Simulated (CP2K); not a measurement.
Consider vinylsilane at its PBE geometry (Å).

```xyz
9

C     1.5104   -0.1403   -0.3387
C     0.5035    0.1005    0.5158
Si   -1.2898    0.0569    0.0228
H     1.3299   -0.3817   -1.3893
H     2.5568   -0.1072   -0.0248
H     0.7593    0.3367    1.5550
H    -2.0384   -0.9600    0.8198
H    -1.3889   -0.2824   -1.4260
H    -1.9429    1.3776    0.2654
```

Method: CP2K XAS_TDP, all-electron GAPW, PBEh(45%), aug-pc-1, TDA, ZORA, spin–orbit coupling.

Q: Where do the Si L₂,₃-edge lines lie, and how strong are they?

Leading lines: Si3 101.28 eV. The leading line of an atom is its first one with 35 % of the strongest within 2.5 eV of its lowest line over the strength cut. 

The first six lines of each atom computed with a strength over 0.0003:

```csv
atom,energy (eV),states,"strength, one atom"
Si3 (bonded to C and 3 H),100.72,3,0.0003
,100.80,2,0.0020
,100.86,1,0.0033
,101.21,2,0.0005
,101.28,1,0.0063
,101.33,2,0.0005
```

Lines are vertical, at one geometry, with no vibrational structure. Without a correction of the core level, line positions, and the gaps between valence and Rydberg lines, follow the share of exact exchange. Rydberg lines, and the discretised continuum above threshold, depend on the basis and the box.

Cost of the run (CP2K, core-level spectrum, PBEh(45%), all-electron, C2H6Si, 9 atoms, basis aug-pc-1): 42 s of wall time on 2 threads of Arm Neoverse V2, shared host.

[Banner, clock and machine lines of the logs are left out without a mark of their own.]

[Logs are printed without paths, hosts, clocks, repeated set-up lines and the standing remarks that a program may print on its own settings, such as how far it seeks lower states.]

[Hosts, paths, dates, database ids (printed as entryN), source tags and the programs' standing remarks are cut or masked in the printed files.]
